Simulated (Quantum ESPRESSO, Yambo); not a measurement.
# Excitons of SnSeS (1T monolayer (Janus)): kernels and approximations, part 3 of 4

Aim: follow the lowest exciton of SnSeS (1T monolayer (Janus)) as the mesh is refined.

Quantum ESPRESSO 7.5 and Yambo 5.3.0; PBE and many-body steps on it, plane waves. Known limits of the many-body steps: not at the basis limit; no spin-orbit coupling; bindings not settled in the k mesh.

So far. Step 10 (Finite momentum (q 3)): The lowest state lies at 1.349 eV.

### Step 12. Kernel block larger than the screening

Level of this step: Bethe-Salpeter equation on PBE with a scissors shift, plane waves, norm-conserving pseudopotentials (Yambo).

Input file bse9.in:

```
optics
bss
bse
em1s
dipoles
rim_cut
rim_w
RandQpts= 3000000
RandGvec= 100 RL
CUTGeo= "slab z"
RandGvecW= 9 RL
Chimod= "HARTREE"
BSKmod= "SEX"
BSEmod= "resonant"
BSSmod= "d"
BSENGexx= 30 Ry
BSENGBlk= 30 Ry
% BSEQptR
 1 | 1 |
%
% BSEBands
 22 | 27 |
%
% BEnRange
 0 | 6 | eV
%
% BDmRange
 0.1 | 0.1 | eV
%
BEnSteps= 121
% BLongDir
 1 | 0 | 0 |
%
% BndsRnXs
 1 | 85 |
%
NGsBlkXs= 6 Ry
% LongDrXs
 1 | 1 | 0 |
%
% KfnQP_E
 1.305 | 1.0 | 1.0 |
%
WRbsWF
```

On the command line:

```bash
$ OMP_NUM_THREADS=1 mpirun -n 4 yambo -F bse9.in -J bse9,bse2_W -C bse9 > bse9.log
```

Output:

```text
 Yambo, version 5.3.0

 [02] CORE Variables Setup
 =========================

  [... cell, symmetries and grids as in the set-up ...]

  [02.05] Energies & Occupations
  ==============================

  [X] === General ===
  [X] Electronic Temperature                        :  0.000000  0.000000 [eV K]
  [X] Bosonic    Temperature                        :  0.000000  0.000000 [eV K]
  [X] Finite Temperature mode                       : no
  [X] El. density                                   :  0.27876E+24 [cm-3]
  [X] Fermi Level                                   : -0.454077 [eV]

  [X] === Gaps and Widths ===
  [X] Conduction Band Min                           :  0.961698 [eV]
  [X] Valence Band Max                              :  0.000000 [eV]
  [X] Filled Bands                                  :  26
  [X] Empty Bands                                   :   27  153
  [X] Direct Gap                                    :  1.358854 [eV]
  [X] Direct Gap localized at k                     :   4
  [X] Indirect Gap                                  :  0.961698 [eV]
  [X] Indirect Gap between kpts                     :   1   4
  [X] Last valence band width                       :  0.774653 [eV]
  [X] 1st conduction band width                     :  1.298098 [eV]

 [03] Transferred momenta grid and indexing
 ==========================================

 IBZ Q-points                                      :   7
 BZ  Q-points                                      :   36

 K/Q-points units:
 rlu = crystal or reduced units; cc = cartesian coordinates; iku = interal k-units

 Q [1]          [rlu]:  0.000000  0.000000  0.000000
 Q [2]          [rlu]: -0.23073E-16  0.16667       0.0000
 Q [3]          [rlu]: -0.46145E-16  0.33333       0.0000
[...]
16.41508  16.91522  17.22146  18.31585  19.19452  19.19769  19.53730  19.61672

 [07] Dipoles
 ============

  [07.01] Setup: observables and procedures
  =========================================

  [WARNING] [r,Vnl^pseudo] included in position and velocity dipoles.

  [WARNING] In case H contains other non local terms, these are neglected

 [08] Static Dielectric Matrix
 =============================

 [09] Bethe Salpeter Equation driver
 ===================================

 [WARNING] Coulomb cutoff at q=0. Default/Suggested Lkind= bar

  [09.01] Bethe Salpeter Equation @q1
  ===================================

   [09.01.01] Transition pre-analysis @q1
   ======================================

   [09.01.02] Transition Groups build-up @q1
   =========================================

   [BSK] Transition groups (total):  14
   [BSK] Size (resonant):  180
   [BSK]         (total):  180
   [BSK] N. of matrices :  1

   [09.01.03] Loading Dipoles @q1
   ==============================

   [09.01.04] Independent Particles properties @q1
   ===============================================

   Optical renormalization       :  28.34589 [a.u.]
   Polarizability dimension      : length

   ==========================================================

   [BSE] Exchange components :   3529
   [BSE] Correlation components :   3529   5691

    [09.01.05.01] RIM-W interpolation
    =================================

    [WARNING] RIM-W works only for 2D semiconductors with slab cutoff
    Found compatible q grid: 2D
    q_min[ 1 ]:  0.16667      0.37624E-11   0.0000     [rlu]
     0.166667  0.083333  0.000000 [iku]
    q_min[ 2 ]:  0.23073E-16  0.16667       0.0000     [rlu]
     0.23073E-16  0.16667       0.0000     [iku]
    G-vectors :   9
    [RD./bse2_W//ndb.RIM_W]---------------------------------------------------------
     Brillouin Zone Q/K grids (IBZ/BZ)                :    7   36    7   36
     Coulomb cutoff potential                         : slab z

[ERROR] STOP signal received while in[09.01.05.02] Screened interaction header I/O
[ERROR] Using screening with less G than Weh interaction
```

The run stopped with an error.

The program's words: [ERROR] STOP signal received while in[09.01.05.02] Screened interaction header I/O [ERROR] Using screening with less G than Weh interaction

The fault put into this input: kernel block larger than the screening.

### Step 13. Empty states on the mesh, 9×9×1 mesh, 58 bands

This step: Quantum ESPRESSO 7.5; DFT, PBE, plane waves, norm-conserving pseudopotentials.

Input file pw.in:

```
&control
  calculation = 'nscf'
  prefix = 'x'
  outdir = 'o'
  pseudo_dir = 'pseudo'
/
&system
  ibrav = 0
  nat = 3
  ntyp = 3
  ecutwfc = 104.0
  nbnd = 58
  force_symmorphic = .true.
/
&electrons
  conv_thr = 1e-9
  electron_maxstep = 80
  diago_full_acc = .true.
  diago_thr_init = 5e-6
/
ATOMIC_SPECIES
  Sn 118.71 Sn.upf
  S 32.06 S.upf
  Se 78.971 Se.upf
CELL_PARAMETERS angstrom
  3.7894614541 -0.0000000000 0.0000000000
  -1.8947307270 3.2817698859 0.0000000000
  0.0000000000 0.0000000000 15.0000000000
ATOMIC_POSITIONS crystal
  Sn 0.0000000000 0.0000000000 0.5034423707
  S 0.3333333333 0.6666666667 0.6008069445
  Se 0.6666666667 0.3333333333 0.3957506848
K_POINTS automatic
  9 9 1 0 0 0
```

On the command line:

```bash
$ OMP_NUM_THREADS=1 mpirun -n 4 pw.x -nk 4 -in pw.in > pw.out
```

Output:

```text
[banner, memory and clock lines left out]
Program PWSCF v.7.5 starts

     Atomic positions and unit cell read from directory:
     o/x.save/

     Message from routine setup:
     using ibrav=0 with symmetry is DISCOURAGED, use correct ibrav instead

     G-vector sticks info

     bravais-lattice index     =            0
     lattice parameter (alat)  =       7.1610  a.u.
     unit-cell volume          =    1258.8485 (a.u.)^3
     number of atoms/cell      =            3
     number of atomic types    =            3
     number of electrons       =        52.00
[...]
-207.3500-146.8413-146.8413-146.8098-129.6006 -85.3783 -85.3782 -85.3730
[...]
18.8397  18.9187

          k = 0.0000 0.2566 0.0000 ( 22574 PWs)   bands (ev):

  -207.3500-146.8413-146.8413-146.8098-129.6006 -85.3784 -85.3783 -85.3730
[...]
11.9674  12.6662  12.9501  13.3778  14.1072  14.3484  14.9615  15.2502
    15.5997  15.6907  16.0238  16.2763  16.4860  17.1548  17.4721  18.0442
    18.0612  18.3168

          k = 0.0000 0.3849 0.0000 ( 22564 PWs)   bands (ev):

     [... further k-points ...]

     highest occupied, lowest unoccupied level (ev):    -0.4541    0.5664

     XML data file, pseudopotentials, collected wavefunctions
```

It took 31 s on 4 MPI ranks; peak memory 0.91 GiB.

Numbers from this step:

| Item | Value |
| --- | --- |
| gap | 1.020 eV |
| k of the valence top | 0, 0, 0 |
| k of the conduction bottom | 0, 0.4444, 0 |
| least direct gap | 1.404 eV |
| k points computed | 12 |
| lowest point of the top converged band, above the valence top | 18.52 eV |

On this mesh the gap is 1.020 eV.

### Step 14. Conversion and set-up

This step: Yambo 5.3.0; conversion and set-up on PBE, plane waves, norm-conserving pseudopotentials.

On the command line:

```bash
$ (cd o/x.save; p2y > p2y.log; mv SAVE ../..); yambo > setup.log
```

Output:

```text
 Yambo, version 5.3.0

 [02] CORE Variables Setup
 =========================

  [02.01] Unit cells
  ==================

  Cell kind             :  HCP
  Atoms in the cell     :  Sn  S  Se
  number of Sn atoms    :  1
  number of S  atoms    :  1
  number of Se atoms    :  1

  List of atomic masses
  Mass of Sn    :  118.7100
  Mass of S     :  32.06000
  Mass of Se    :  78.97100

  List of atomic coordinates    : [cc]
  Sn1       :   0.00000   0.00000  14.27052  order 1
  S1       : -0.29506E-09   4.1344       17.030      order 2
[...]
K/Q-points units:
 rlu = crystal or reduced units; cc = cartesian coordinates; iku = interal k-units

 Q [ 1]         [rlu]:  0.000000  0.000000  0.000000
 Q [ 2]         [rlu]: -0.15382E-16  0.11111       0.0000
 Q [ 3]         [rlu]: -0.30764E-16  0.22222       0.0000
[...]
Q [ 8]         [rlu]:  0.111111  0.333333  0.000000
 Q [ 9]         [rlu]:  0.111111  0.444444  0.000000
 Q [10]         [rlu]:  0.222222  0.222222  0.000000
 Q [11]         [rlu]:  0.222222  0.333333  0.000000
 Q [12]         [rlu]:  0.333333  0.333333  0.000000

  [03.01] X indexes
  =================

   [03.01.01] Sigma indexes
   ========================

 [06] Game Over & Game summary
```

### Step 15. k mesh (9×9×1)

This step: Bethe-Salpeter equation on PBE with a scissors shift, plane waves, norm-conserving pseudopotentials.

Input file bse10.in:

```
optics
bss
bse
em1s
dipoles
rim_cut
rim_w
RandQpts= 3000000
RandGvec= 100 RL
CUTGeo= "slab z"
RandGvecW= 9 RL
Chimod= "HARTREE"
BSKmod= "SEX"
BSEmod= "resonant"
BSSmod= "d"
BSENGexx= 30 Ry
BSENGBlk= 4 Ry
% BSEQptR
 1 | 1 |
%
% BSEBands
 22 | 28 |
%
% BEnRange
 0 | 7 | eV
%
% BDmRange
 0.1 | 0.1 | eV
%
BEnSteps= 141
% BLongDir
 1 | 0 | 0 |
%
% BndsRnXs
 1 | 58 |
%
NGsBlkXs= 4 Ry
% LongDrXs
 1 | 1 | 0 |
%
% KfnQP_E
 1.305 | 1.0 | 1.0 |
%
WRbsWF
```

On the command line:

```bash
$ OMP_NUM_THREADS=1 mpirun -n 4 yambo -F bse10.in -J bse10 -C bse10 > bse10.log
```

Output:

```text
 Yambo, version 5.3.0

 [02] CORE Variables Setup
 =========================

  [... cell, symmetries and grids as in the set-up ...]

  [02.05] Energies & Occupations
  ==============================

  [X] === General ===
  [X] Electronic Temperature                        :  0.000000  0.000000 [eV K]
  [X] Bosonic    Temperature                        :  0.000000  0.000000 [eV K]
  [X] Finite Temperature mode                       : no
  [X] El. density                                   :  0.27876E+24 [cm-3]
[...]
< -Wc [G = 5,G`=0] >-0.111238E-4  0.00000 * < -Wc [G = 6,G`=0] > 0.783589E-4  0.00000
     < -Wc [G = 7,G`=0] > 0.783500E-4  0.00000 * < -Wc [G = 8,G`=0] >-0.959685E-5  0.00000
     < -Wc [G = 9,G`=0] >-0.959610E-5  0.00000

    [09.01.05.04] Screened interaction header I/O
    =============================================

    [09.01.05.05] Main kernel loop
    ==============================

    [09.01.05.06] Wave-Function Phases
    ==================================

    [BSE] WF phases found       :  85.91270 [o/o]

   [09.01.06] BSE solver(s) @q1
   ============================

   [09.01.07] Diago Solver @q1
   ===========================

 [12] Game Over & Game summary
```

This step gave:

- transitions in the window: 810
- direct gap of the transition levels: 2.709 eV
- lowest state: 1.781 eV
- first strong exciton (over a fiftieth of the strongest listed): 1.808 eV
- binding of the lowest state below the direct gap: 0.9274 eV

The lowest state lies at 1.781 eV, 0.927 eV under the direct gap.

The Im polarisability of the sheet has structure finer than the step of the table below, so its rows give means over 0.2 eV, whole bins alone (the curve runs from 0 to 7 eV). Peaks (eV: height): BSE 3.05: 11.8, 3.70: 33.0, 4.35: 12.5, 4.80: 15.2; no electron-hole interaction 3.85: 6.41, 4.65: 16.4, 5.05: 16.7, 5.60: 14.7, 5.95: 18.3, 6.60: 10.3.

Sheet polarisability (bohr); field along x; broadening 0.1 eV; transition window only. Limits: finite bands, cutoff and mesh; no spin-orbit coupling; exciton not shown settled in the k mesh. The Im polarisability of the sheet by photon energy; means over each step:

| photon energy (eV) | BSE | no electron-hole interaction |
| --- | --- | --- |
| 0.2 | 0.105 | 0.0548 |
| 0.4 | 0.121 | 0.0604 |
| 0.6 | 0.142 | 0.0669 |
| 0.8 | 0.170 | 0.0747 |
| 1.0 | 0.211 | 0.0842 |
| 1.2 | 0.277 | 0.0960 |
| 1.4 | 0.407 | 0.111 |
| 1.6 | 0.824 | 0.131 |
| 1.8 | 2.19 | 0.158 |
| 2.0 | 2.81 | 0.200 |
| 2.2 | 4.18 | 0.274 |
| 2.4 | 3.06 | 0.450 |
| 2.6 | 4.47 | 1.23 |
| 2.8 | 4.42 | 2.15 |
| 3.0 | 9.53 | 3.51 |
| 3.2 | 6.98 | 2.23 |
| 3.4 | 9.07 | 3.68 |
| 3.6 | 23.5 | 3.18 |
| 3.8 | 22.4 | 5.14 |
| 4.0 | 9.80 | 4.42 |
| 4.2 | 9.29 | 4.32 |
| 4.4 | 10.7 | 6.69 |
| 4.6 | 8.83 | 14.7 |
| 4.8 | 13.6 | 12.7 |
| 5.0 | 10.6 | 14.6 |
| 5.2 | 5.50 | 13.0 |
| 5.4 | 4.41 | 8.15 |
| 5.6 | 5.89 | 13.1 |
| 5.8 | 4.75 | 11.7 |
| 6.0 | 4.49 | 14.6 |
| 6.2 | 2.39 | 6.56 |
| 6.4 | 1.77 | 6.58 |
| 6.6 | 0.907 | 9.71 |
| 6.8 | 0.820 | 9.26 |

The window of bands is narrower than in the first exciton run, so this row is not like for like with it.

### Step 16. Empty states on the mesh, 12×12×1 mesh, 58 bands

This step: Quantum ESPRESSO 7.5; DFT, PBE, plane waves, norm-conserving pseudopotentials.

pw.in, as its differences from that of step 13:

```diff
@@ -33,2 +33,2 @@
 K_POINTS automatic
-  9 9 1 0 0 0
+  12 12 1 0 0 0
```

On the command line:

```bash
$ OMP_NUM_THREADS=1 mpirun -n 4 pw.x -nk 4 -in pw.in > pw.out
```

Output:

```text
[banner, memory and clock lines left out]
Program PWSCF v.7.5 starts

     Atomic positions and unit cell read from directory:
     o/x.save/

     Message from routine setup:
     using ibrav=0 with symmetry is DISCOURAGED, use correct ibrav instead

     G-vector sticks info

     bravais-lattice index     =            0
     lattice parameter (alat)  =       7.1610  a.u.
     unit-cell volume          =    1258.8485 (a.u.)^3
     number of atoms/cell      =            3
     number of atomic types    =            3
     number of electrons       =        52.00
[...]
-207.3500-146.8413-146.8413-146.8098-129.6006 -85.3783 -85.3782 -85.3730
[...]
18.9146  19.1912

          k = 0.0000 0.1925 0.0000 ( 22592 PWs)   bands (ev):

  -207.3500-146.8413-146.8413-146.8098-129.6006 -85.3783 -85.3783 -85.3730
[...]
11.6252  12.8807  12.9890  13.5373  13.7598  14.4766  14.7951  15.3391
    15.4249  16.1205  16.4700  16.6793  16.7490  17.2345  17.7553  17.8364
    18.3651  18.4196

          k = 0.0000 0.2887 0.0000 ( 22562 PWs)   bands (ev):

     [... further k-points ...]

     highest occupied, lowest unoccupied level (ev):    -0.4541    0.5076

     XML data file, pseudopotentials, collected wavefunctions
```

It took 49 s on 4 MPI ranks; peak memory 0.91 GiB.

This step gave:

```yaml
gap: 0.9617 eV
k_of_the_valence_top: 0, 0, 0
k_of_the_conduction_bottom: 0, -0.5, 0
least_direct_gap: 1.359 eV
k_points_computed: 19
lowest_point_of_the_top_converged_band_above_the_valence_top: 18.29 eV
```

On this mesh the gap is 0.962 eV.

### Step 17. Conversion and set-up

This step: Yambo 5.3.0; conversion and set-up on PBE, plane waves, norm-conserving pseudopotentials.

On the command line:

```bash
$ (cd o/x.save; p2y > p2y.log; mv SAVE ../..); yambo > setup.log
```

Output:

```text
 Yambo, version 5.3.0

 [02] CORE Variables Setup
 =========================

  [02.01] Unit cells
  ==================

  Cell kind             :  HCP
  Atoms in the cell     :  Sn  S  Se
  number of Sn atoms    :  1
  number of S  atoms    :  1
  number of Se atoms    :  1

  List of atomic masses
  Mass of Sn    :  118.7100
  Mass of S     :  32.06000
  Mass of Se    :  78.97100

  List of atomic coordinates    : [cc]
  Sn1       :   0.00000   0.00000  14.27052  order 1
  S1       : -0.29506E-09   4.1344       17.030      order 2
[...]
rlu = crystal or reduced units; cc = cartesian coordinates; iku = interal k-units

 Q [ 1]         [rlu]:  0.000000  0.000000  0.000000
 Q [ 2]         [rlu]: -0.11536E-16  0.83333E-01   0.0000
 Q [ 3]         [rlu]: -0.23073E-16  0.16667       0.0000
[...]
Q [ 8]         [rlu]:  0.083333  0.083333  0.000000
 Q [ 9]         [rlu]:  0.083333  0.166667  0.000000
 Q [10]         [rlu]:  0.083333  0.250000  0.000000
     [... 7 further rows ...]
 Q [18]         [rlu]:  0.250000  0.333333  0.000000
 Q [19]         [rlu]:  0.333333  0.333333  0.000000

  [03.01] X indexes
  =================

   [03.01.01] Sigma indexes
   ========================

 [06] Game Over & Game summary
```

### Step 18. k mesh (12×12×1)

This step: Bethe-Salpeter equation on PBE with a scissors shift, plane waves, norm-conserving pseudopotentials.

bse11.in, as its differences from bse10.in of step 15:

```diff
@@ -21,6 +21,6 @@
 % BSEBands
- 22 | 28 |
+ 22 | 27 |
 %
 % BEnRange
- 0 | 7 | eV
+ 0 | 6 | eV
 %
@@ -29,3 +29,3 @@
 %
-BEnSteps= 141
+BEnSteps= 121
 % BLongDir
```

On the command line:

```bash
$ OMP_NUM_THREADS=1 mpirun -n 4 yambo -F bse11.in -J bse11 -C bse11 > bse11.log
```

Output:

```text
 Yambo, version 5.3.0

 [02] CORE Variables Setup
 =========================

  [... cell, symmetries and grids as in the set-up ...]

  [02.05] Energies & Occupations
  ==============================

  [X] === General ===
  [X] Electronic Temperature                        :  0.000000  0.000000 [eV K]
  [X] Bosonic    Temperature                        :  0.000000  0.000000 [eV K]
  [X] Finite Temperature mode                       : no
  [X] El. density                                   :  0.27876E+24 [cm-3]
[...]
< -Wc [G = 5,G`=0] >-0.712355E-5  0.00000 * < -Wc [G = 6,G`=0] > 0.478702E-4  0.00000
     < -Wc [G = 7,G`=0] > 0.478745E-4  0.00000 * < -Wc [G = 8,G`=0] >-0.425913E-5  0.00000
     < -Wc [G = 9,G`=0] >-0.425940E-5  0.00000

    [09.01.05.04] Screened interaction header I/O
    =============================================

    [09.01.05.05] Main kernel loop
    ==============================

    [09.01.05.06] Wave-Function Phases
    ==================================

    [BSE] WF phases found       :  88.01170 [o/o]

   [09.01.06] BSE solver(s) @q1
   ============================

   [09.01.07] Diago Solver @q1
   ===========================

 [12] Game Over & Game summary
```

This step gave:

| Property | Result |
| --- | --- |
| transitions in the window | 720 |
| direct gap of the transition levels | 2.664 eV |
| lowest state | 1.837 eV |
| first strong exciton (over a fiftieth of the strongest listed) | 1.866 eV |
| binding of the lowest state below the direct gap | 0.8264 eV |

The lowest state lies at 1.837 eV, 0.826 eV under the direct gap.

The Im polarisability of the sheet has structure finer than the step of the table below, so its rows give means over 0.2 eV, whole bins alone (the curve runs from 0 to 6 eV). Peaks (eV: height): BSE 3.15: 9.90, 3.80: 23.1; no electron-hole interaction 4.30: 7.15, 4.95: 13.7.

Sheet polarisability (bohr); field along x; broadening 0.1 eV; transition window only. Limits: finite bands, cutoff and mesh; no spin-orbit coupling; exciton not shown settled in the k mesh. Table of Im polarisability of the sheet by photon energy; means over each step:

| photon energy (eV) | BSE | no electron-hole interaction |
| --- | --- | --- |
| 0.2 | 0.0717 | 0.0380 |
| 0.4 | 0.0832 | 0.0421 |
| 0.6 | 0.0983 | 0.0471 |
| 0.8 | 0.119 | 0.0530 |
| 1.0 | 0.148 | 0.0602 |
| 1.2 | 0.193 | 0.0693 |
| 1.4 | 0.277 | 0.0810 |
| 1.6 | 0.498 | 0.0966 |
| 1.8 | 1.46 | 0.119 |
| 2.0 | 2.02 | 0.152 |
| 2.2 | 3.37 | 0.210 |
| 2.4 | 3.66 | 0.346 |
| 2.6 | 3.11 | 0.893 |
| 2.8 | 3.34 | 1.74 |
| 3.0 | 6.66 | 2.62 |
| 3.2 | 8.37 | 2.92 |
| 3.4 | 7.94 | 2.76 |
| 3.6 | 12.9 | 3.14 |
| 3.8 | 19.3 | 4.65 |
| 4.0 | 9.48 | 4.23 |
| 4.2 | 5.23 | 4.97 |
| 4.4 | 3.70 | 6.13 |
| 4.6 | 3.06 | 8.73 |
| 4.8 | 2.53 | 11.9 |
| 5.0 | 2.15 | 12.4 |
| 5.2 | 1.94 | 8.98 |
| 5.4 | 3.47 | 6.45 |
| 5.6 | 2.60 | 4.52 |
| 5.8 | 1.22 | 3.60 |

The window of bands is narrower than in the first exciton run, so this row is not like for like with it.

### Step 19. Empty states on the mesh, 15×15×1 mesh, 58 bands

This step: Quantum ESPRESSO 7.5; DFT, PBE, plane waves, norm-conserving pseudopotentials.

pw.in, as its differences from that of step 16:

```diff
@@ -33,2 +33,2 @@
 K_POINTS automatic
-  12 12 1 0 0 0
+  15 15 1 0 0 0
```

On the command line:

```bash
$ OMP_NUM_THREADS=1 mpirun -n 4 pw.x -nk 4 -in pw.in > pw.out
```

Output:

```text
[banner, memory and clock lines left out]
Program PWSCF v.7.5 starts

     Atomic positions and unit cell read from directory:
     o/x.save/

     Message from routine setup:
     using ibrav=0 with symmetry is DISCOURAGED, use correct ibrav instead

     G-vector sticks info

     bravais-lattice index     =            0
     lattice parameter (alat)  =       7.1610  a.u.
     unit-cell volume          =    1258.8485 (a.u.)^3
     number of atoms/cell      =            3
     number of atomic types    =            3
     number of electrons       =        52.00
[...]
-207.3500-146.8413-146.8413-146.8098-129.6006 -85.3782 -85.3782 -85.3730
[...]
18.8323  19.3124

          k = 0.0000 0.1540 0.0000 ( 22584 PWs)   bands (ev):

  -207.3500-146.8413-146.8413-146.8098-129.6006 -85.3783 -85.3782 -85.3730
[...]
11.5299  12.5844  12.7396  13.2595  13.9669  14.2882  15.1211  15.2231
    15.5898  16.5435  16.9653  16.9655  17.1197  17.4147  17.6209  17.8495
    18.6359  18.7055

          k = 0.0000 0.2309 0.0000 ( 22572 PWs)   bands (ev):

     [... further k-points ...]

     highest occupied, lowest unoccupied level (ev):    -0.4541    0.5288

     XML data file, pseudopotentials, collected wavefunctions
```

Wall time 71 s (4 MPI ranks); peak memory 0.91 GiB; 4.7 min of CPU time.

This step gave:

```yaml
gap: 0.9829 eV
k_of_the_valence_top: 0, 0, 0
k_of_the_conduction_bottom: 0, 0.4667, 0
least_direct_gap: 1.375 eV
k_points_computed: 27
lowest_point_of_the_top_converged_band_above_the_valence_top: 18.37 eV
```

On this mesh the gap is 0.983 eV.

(Continued in part 4 of 4.)

[Paths, hosts, dates, memory and timing lines, banners, echoed tables and standing remarks are left out of the program output.]

[Logs are printed without paths, hosts, clocks, repeated set-up lines and the standing remarks that a program may print on its own settings, such as how far it seeks lower states.]

[Runs of the session that timed out or met a known fault of the program may be left out.]

[Hosts, paths, dates, database ids (printed as entryN), source tags and the programs' standing remarks are cut or masked in the printed files.]
